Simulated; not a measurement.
Two G0W0 runs on ZrS2/ZrSe2 (heterobilayer).

The cell holds 6 atoms: 2 Zr, 2 S and 2 Se. Its edges and angles: a = 3.701 Å, b = 3.701 Å, c = 41.300 Å, α = 90.0°, β = 90.0°, γ = 120.0°. Regions: layer 1 (ZrS2), 3 atoms (1 Zr and 2 S); layer 2 (ZrSe2), 3 atoms (1 Zr and 2 Se). Vacuum lies along c.

```xyz
6
Lattice="3.7013 0.0000 0.0000 -1.8507 3.2055 0.0000 0.0000 0.0000 41.3000" Properties=species:S:1:pos:R:3
Zr    0.0000    0.0000   17.5626
S     0.0000    2.1370   18.9933
S     1.8507    1.0685   16.1304
Zr    0.0000    2.1370   23.5545
Se    0.0000    0.0000   25.1696
Se    1.8507    1.0685   21.9432
```

The structure was relaxed with PBE-D3(BJ). The runs that relaxed it are not among those shown.

The first (start PBE, 6×6×1 mesh, 722 empty bands, screening to 75 eV, PAW set soft_1 files; 8 threads of Arm Neoverse V1, shared host) gave, on its mesh: starting gap 0.19 eV, G0W0 gap 0.89 eV, mean of 1 + 4πα/V (set by the cell height) 4.89, 14 min.

**Question.** The second changes empty bands from 722 to 292 and screening cutoff (eV) from 75.0 to 41. What does it give?

It gave: starting gap 0.19 eV, G0W0 gap 0.80 eV, mean of 1 + 4πα/V (set by the cell height) 4.93, 2.1 min. The G0W0 gap moves by −0.09 eV, +0.00 eV from the start and −0.09 eV from the correction. Σc changes by +0.31 eV at the valence top and +0.21 eV at the conduction bottom, and Σx − Vxc between them by +0.0001 eV.

Limits: not at the basis limit; coarse mesh for a sheet; no spin-orbit coupling.

[Paths, hosts, dates, memory and timing lines, banners, echoed tables and standing remarks are left out of the program output.]

[Logs are printed without paths, hosts, clocks, repeated set-up lines and the standing remarks that a program may print on its own settings, such as how far it seeks lower states.]

[Runs of the session that timed out or met a known fault of the program may be left out.]

[Cells called generated may have been cut or substituted from an entry of the Crystallography Open Database or the Materials Project.]

[Hosts, paths, dates, database ids (printed as entryN), source tags and the programs' standing remarks are cut or masked in the printed files.]
